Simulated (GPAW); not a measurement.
## How thick a slab does the inner potential of Pt need?

Question: V₀ needs a vacuum level, so it comes from a slab, whose two surfaces leave a term that should fall as 1/t. What is the thick-slab limit for Pt, normal [001], a = 3.970 Å?

Unrelaxed slabs, PBE, 500 eV, 5×5×1 k-points, Fermi–Dirac width 0.1 eV, 6 Å of vacuum on each side. All densities: GPAW, PBE, all-electron density rebuilt from PAW, static atoms, no spin–orbit coupling; “free” means superposed spherical PBE atoms. Free atoms give 33.19 V at any thickness. Times are on shared hosts.

| atoms | t (Å) | x = 10 Å/t | V₀ (V) | time |
| --- | --- | --- | --- | --- |
| 8 | 7.94 | 1.2594 | 33.040 | 47 s on 4 cores |
| 12 | 11.91 | 0.8396 | 32.980 | 77 s on 4 cores |
| 16 | 15.88 | 0.6297 | 32.977 | 3.9 min on 4 cores |
| 24 | 23.82 | 0.4198 | 33.012 | 21 min on 4 cores |

**Problem.** Fit V₀ against x, predict the slab of 19.85 Å and give the limit x → 0.

Least squares by hand for V₀ = A + B·x, n = 4: Σx = 3.14850, Σy = 132.0090, Σx² = 2.863771, Σxy = 103.9246. B = (nΣxy − ΣxΣy)/(nΣx² − (Σx)²) = 0.0442, A = (Σy − BΣx)/n = 32.9674. Residuals: +0.017, -0.025, -0.018, +0.026 V.

At x = 0.5038 the line gives 32.990 V.

The withheld run gives 32.943 V: the line misses by +0.047 V, on a range of 0.097 V across the series. Its full row: atoms 20, t (Å) 19.85, x = 10 Å/t 0.5038, V₀ (V) 32.943, time 12 min on 4 cores.

The limit is A = 32.97 V, -1 % from free atoms. The thinnest slab is 0.07 V from it and the thickest 0.04 V. The points scatter about the line by up to 0.05 V on a range of 0.10 V, so a 1/t law describes them poorly (they aren't monotonic in t), and the limit is uncertain by at least that much; the two thickest slabs differ by 0.07 V. The limit still holds the dipole of these unrelaxed faces.

Measured cost of this study's runs, whether or not they are used above (GPAW, PBE, Pt), on shared hosts:

| run | atoms | k-mesh | cutoff | hardware | runs | wall time |
| --- | --- | --- | --- | --- | --- | --- |
| SCF and density | 1 | 13×13×13 | 600 eV | 4 MPI ranks of Arm Neoverse V2 | 1 | 5.8 s |
| slab of the crystal | – | 5×5×1 | 500 eV | 4 MPI ranks of Arm Neoverse V2 | 4 | 47 s to 21 min each |
| slab of the crystal | – | 5×5×1 | 500 eV | 4 MPI ranks of Intel Xeon Platinum 8488C (Sapphire Rapids) | 1 | 77 s |
